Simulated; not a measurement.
# Residual resistivity of an alloy: Cr(100) with 4 layers of random Cr-Zn, 2x2

How strongly does chemical disorder scatter in Cr(100) with 4 layers of random Cr-Zn, 2x2?

Program: an electronic-structure code. Level of theory: plane-wave DFT, PBE, PAW files; ballistic transport by layer matching (Landauer), zero bias; PAW set soft_1. Results are calculated unless marked as measured.

Most raw output is cut from this account.

## 1. The starting structure

The cell holds 56 atoms: 54 Cr and 2 Zn. Its edges and angles: a = 5.768 Å, b = 5.768 Å, c = 20.187 Å, α = 90.0°, β = 90.0°, γ = 90.0°. It derives from Cr. Regions: lead, 40 atoms (40 Cr); scattering region, 16 atoms (14 Cr and 2 Zn). The structure is stacked along c, and the current runs across the ab planes.

## 2. With 4 alloy layers

In 4 layers a share of 0.125 of the sites is given to Zn at random. The layers about the cell's end stay perfect and serve as the lead. Energies from -0.05 to 0.05 eV in steps of 0.05 eV are too few for the program's thermal sum, so it prints no conductance; for a metal the transmission near the Fermi level serves, at a fraction of the cost.

File input.yaml:

```yaml
crystal:
  lattice:
    - [5.7678, 0.0, 0.0]
    - [0.0, 5.7678, 0.0]
    - [0.0, 0.0, 20.1873]
  atoms:
    - { symbol: Cr, position: [0.0, 0.0, 0.0357142857] }
    - { symbol: Cr, position: [0.0, 0.5, 0.0357142857] }
    - { symbol: Cr, position: [0.5, 0.0, 0.0357142857] }
    - { symbol: Cr, position: [0.5, 0.5, 0.0357142857] }
    - { symbol: Cr, position: [0.25, 0.25, 0.1071428571] }
    - { symbol: Cr, position: [0.25, 0.75, 0.1071428571] }
    - { symbol: Cr, position: [0.75, 0.25, 0.1071428571] }
    - { symbol: Cr, position: [0.75, 0.75, 0.1071428571] }
[... 44 atom lines left out ...]
    - { symbol: Cr, position: [0.25, 0.25, 0.9642857143] }
    - { symbol: Cr, position: [0.25, 0.75, 0.9642857143] }
    - { symbol: Cr, position: [0.75, 0.25, 0.9642857143] }
    - { symbol: Cr, position: [0.75, 0.75, 0.9642857143] }
kpoints:
  mp_grid: { grid: [4, 4, 1] }
hamiltonian:
  xc: pbe
  pseudopotentials: { kind: paw, paw: { folder: soft_1 } }
scf:
  occupations: { method: fermi_dirac, width: 0.1 }
output:
  transmission: { leads: [[0, 4]], kmesh: [8, 8], e_range: [-0.05, 0.05], de: 0.05 }
  write_potential: true
  write_density: true
  volumetric_format: npy
```

The run is started by

```bash
$ dft run input.yaml --threads 4 --pin off --max-ram 15360MiB --backend cpu --events-out ev --progress --plain --runs-dir out
```

Run time: 5.1 min. Hardware: 4 threads of Arm Neoverse V1, shared host; peak memory 6.4 GiB.

This run has no spin polarisation, although Cr can carry a moment.

This step gave:

```yaml
free_energy: -189033.5274 eV
energy_at_zero_smearing: -189032.7269 eV
fermi_energy: 18.39 eV
cell_area: 33.27 Å²
transmission_per_spin_nearest_the_fermi_level: 2.220
open_channels_per_spin_nearest_the_fermi_level: 5.469
step_of_the_lead_s_potential: 5.7 meV
```

Per spin. Transmission, zone mean against energy, zero at the Fermi level:

| energy (eV) | transmission, zone mean |
| --- | --- |
| -0.0500 | 1.96 |
| 0.0000 | 2.22 |
| 0.0500 | 2.13 |

Per spin. Table of open channels, zone mean, lead by energy, zero at the Fermi level:

| energy (eV) | open channels, zone mean, lead |
| --- | --- |
| -0.0500 | 4.72 |
| 0.0000 | 5.47 |
| 0.0500 | 5.41 |

Transmission over k1 and k2. At 0.0000 eV from the Fermi level.

Values, 8 rows by 8 columns:
```
0.00 0.00 0.81 1.38 1.38 1.38 0.81 0.00
0.34 0.81 0.43 2.19 4.22 2.19 0.43 0.81
1.41 1.38 2.19 8.34 8.25 8.34 2.19 1.38
0.51 1.38 4.22 8.25 8.59 8.25 4.22 1.38
1.41 1.38 2.19 8.34 8.25 8.34 2.19 1.38
0.34 0.81 0.43 2.19 4.22 2.19 0.43 0.81
0.00 0.00 0.81 1.38 1.38 1.38 0.81 0.00
0.00 0.00 0.34 1.41 0.51 1.41 0.34 0.00
```
Columns: k1 (b1) from -0.5 to 0.375; rows upwards: k2 (b2) from -0.5 to 0.375.

Open channels over k1 and k2. At 0.0000 eV from the Fermi level.

Ten even steps from '_' (0.0) to '@' (14.0):
```
____::------::__
..::..++##++..::
::--++@@@@@@++--
::--##@@@@@@##--
::--++@@@@@@++--
..::..++##++..::
____::------::__
____..::::::..__
```
Columns: k1 (b1) from -0.5 to 0.375; rows upwards: k2 (b2) from -0.5 to 0.375.

Over the solved energies the transmission per spin lies between 1.96 and 2.22, out of 5.20 channels of the lead on average (up to 5.47).

## 3. With 8 alloy layers

In 8 layers a share of 0.125 of the sites is given to Zn at random. A fresh draw is used; the growth of the resistance with length is what counts.

System of this step: Cr(100) with 8 layers of random Cr-Zn, 2x2. The cell holds 72 atoms: 68 Cr and 4 Zn. Cell: a = 5.768 Å, b = 5.768 Å, c = 25.955 Å, α = 90.0°, β = 90.0°, γ = 90.0°. It derives from Cr. Regions: lead, 40 atoms (40 Cr); scattering region, 32 atoms (28 Cr and 4 Zn). The structure is stacked along c, and the current runs across the ab planes.

File input.yaml:

```yaml
crystal:
  lattice:
    - [5.7678, 0.0, 0.0]
    - [0.0, 5.7678, 0.0]
    - [0.0, 0.0, 25.9551]
  atoms:
    - { symbol: Cr, position: [0.0, 0.0, 0.0277777778] }
    - { symbol: Cr, position: [0.0, 0.5, 0.0277777778] }
    - { symbol: Cr, position: [0.5, 0.0, 0.0277777778] }
    - { symbol: Cr, position: [0.5, 0.5, 0.0277777778] }
    - { symbol: Cr, position: [0.25, 0.25, 0.0833333333] }
    - { symbol: Cr, position: [0.25, 0.75, 0.0833333333] }
    - { symbol: Cr, position: [0.75, 0.25, 0.0833333333] }
    - { symbol: Cr, position: [0.75, 0.75, 0.0833333333] }
[... 60 atom lines left out ...]
    - { symbol: Cr, position: [0.25, 0.25, 0.9722222222] }
    - { symbol: Cr, position: [0.25, 0.75, 0.9722222222] }
    - { symbol: Cr, position: [0.75, 0.25, 0.9722222222] }
    - { symbol: Cr, position: [0.75, 0.75, 0.9722222222] }
kpoints:
  mp_grid: { grid: [4, 4, 1] }
hamiltonian:
  xc: pbe
  pseudopotentials: { kind: paw, paw: { folder: soft_1 } }
scf:
  occupations: { method: fermi_dirac, width: 0.1 }
output:
  transmission: { leads: [[0, 4]], kmesh: [8, 8], e_range: [-0.05, 0.05], de: 0.05 }
  write_potential: true
  write_density: true
  volumetric_format: npy
```

Run time: 19 min. Hardware: 4 threads; peak memory 9.1 GiB.

This step gave:

```yaml
free_energy: -242958.0407 eV
energy_at_zero_smearing: -242957.0407 eV
fermi_energy: 18.29 eV
transmission_per_spin_nearest_the_fermi_level: 1.716
step_of_the_lead_s_potential: 11.6 meV
```

Per spin. Table of transmission, zone mean by energy, zero at the Fermi level:

| energy (eV) | transmission, zone mean |
| --- | --- |
| -0.0500 | 1.63 |
| 0.0000 | 1.72 |
| 0.0500 | 1.64 |

Over the solved energies the transmission per spin lies between 1.63 and 1.72, out of 5.22 channels of the lead on average (up to 5.47).

## 4. With 12 alloy layers

In 12 layers a share of 0.125 of the sites is given to Zn at random. A fresh draw is used; the growth of the resistance with length is what counts.

System of this step: Cr(100) with 12 layers of random Cr-Zn, 2x2. The cell holds 88 atoms: 82 Cr and 6 Zn. Cell: a = 5.768 Å, b = 5.768 Å, c = 31.723 Å, α = 90.0°, β = 90.0°, γ = 90.0°. It derives from Cr. Regions: lead, 40 atoms (40 Cr); scattering region, 48 atoms (42 Cr and 6 Zn). The structure is stacked along c, and the current runs across the ab planes.

File input.yaml:

```yaml
crystal:
  lattice:
    - [5.7678, 0.0, 0.0]
    - [0.0, 5.7678, 0.0]
    - [0.0, 0.0, 31.7229]
  atoms:
    - { symbol: Cr, position: [0.0, 0.0, 0.0227272727] }
    - { symbol: Cr, position: [0.0, 0.5, 0.0227272727] }
    - { symbol: Cr, position: [0.5, 0.0, 0.0227272727] }
    - { symbol: Cr, position: [0.5, 0.5, 0.0227272727] }
    - { symbol: Cr, position: [0.25, 0.25, 0.0681818182] }
    - { symbol: Cr, position: [0.25, 0.75, 0.0681818182] }
    - { symbol: Cr, position: [0.75, 0.25, 0.0681818182] }
    - { symbol: Cr, position: [0.75, 0.75, 0.0681818182] }
[... 76 atom lines left out ...]
    - { symbol: Cr, position: [0.25, 0.25, 0.9772727273] }
    - { symbol: Cr, position: [0.25, 0.75, 0.9772727273] }
    - { symbol: Cr, position: [0.75, 0.25, 0.9772727273] }
    - { symbol: Cr, position: [0.75, 0.75, 0.9772727273] }
kpoints:
  mp_grid: { grid: [4, 4, 1] }
hamiltonian:
  xc: pbe
  pseudopotentials: { kind: paw, paw: { folder: soft_1 } }
scf:
  occupations: { method: fermi_dirac, width: 0.1 }
output:
  transmission: { leads: [[0, 4]], kmesh: [8, 8], e_range: [-0.05, 0.05], de: 0.05 }
  write_potential: true
  write_density: true
  volumetric_format: npy
```

Run time: 29 min. Hardware: 4 threads; peak memory 6.8 GiB.

This step gave:

```yaml
free_energy: -296883.0248 eV
energy_at_zero_smearing: -296881.8402 eV
fermi_energy: 18.25 eV
transmission_per_spin_nearest_the_fermi_level: 1.699
step_of_the_lead_s_potential: 1.9 meV
```

Per spin. Table of transmission, zone mean by energy, zero at the Fermi level:

| energy (eV) | transmission, zone mean |
| --- | --- |
| -0.0500 | 1.61 |
| 0.0000 | 1.70 |
| 0.0500 | 1.60 |

Over the solved energies the transmission per spin lies between 1.60 and 1.70, out of 5.20 channels of the lead on average (up to 5.47).

## 5. Resistance against length

This step: plane-wave DFT, PBE, PAW files; ballistic transport by layer matching (Landauer), zero bias; residual resistivity from the slope of the area resistance, atoms on the host's lattice; PAW set soft_1.

Numbers from this step:

```yaml
resistivity: 50.59 µΩ cm
intercept: 1.010 fΩ m²
scatter_about_the_fit: 0.1183 fΩ m²
```

Resistance, by row:

| run | length (Å) | T | channels N | RA (fΩ m²) |
| --- | --- | --- | --- | --- |
| n4 | 5.768 | 2.101 | 5.198 | 1.218 |
| n8 | 11.54 | 1.662 | 5.219 | 1.76 |
| n12 | 17.3 | 1.634 | 5.198 | 1.801 |

Table of area resistance by length of the alloy:

| length of the alloy (Å) | area resistance (fΩ m²) |
| --- | --- |
| 5.77 | 1.22 |
| 11.54 | 1.76 |
| 17.30 | 1.80 |

The area resistance goes from 1.2 to 1.8 fΩ m² between 5.8 and 17.3 Å, a slope of 51 µΩ cm.

By hand from the end points: (1.801 − 1.218) fΩ m² / (17.30 − 5.77) Å = 51 µΩ cm, since 1 fΩ m² per Å is 1000 µΩ cm.

## 6. Summary of results

```
resistivity from the slope  : 50.6 µΩ cm
area resistance over 5.77 Å : 1.22 fΩ m²
area resistance over 11.5 Å : 1.76 fΩ m²
area resistance over 17.3 Å : 1.80 fΩ m²
```

In words: The slope gives 51 µΩ cm. The points scatter by 0.12 fΩ m² about the line, with one random draw a length in a 2x2 cell, so the slope is a rough value. Read with a model of isotropic scattering on a spherical Fermi surface and the lead's 1.2×10¹⁵ S/m², this slope means a mean free path near 13 Å; over these lengths the model's slope is within 3 % of its bulk resistivity. The draw over the shortest length came out nearly ordered, with 32 symmetry operations, so that point is a poor sample of a random alloy. The atoms sit on the host's lattice, so scattering by size misfit is left out. The runs have no spin polarisation, although Cr can order magnetically, which would change the channels.

[Logs are printed without paths, hosts, clocks, repeated set-up lines and the standing remarks that a program may print on its own settings, such as how far it seeks lower states.]

[Hosts, paths, dates, database ids (printed as entryN), source tags and the programs' standing remarks are cut or masked in the printed files.]
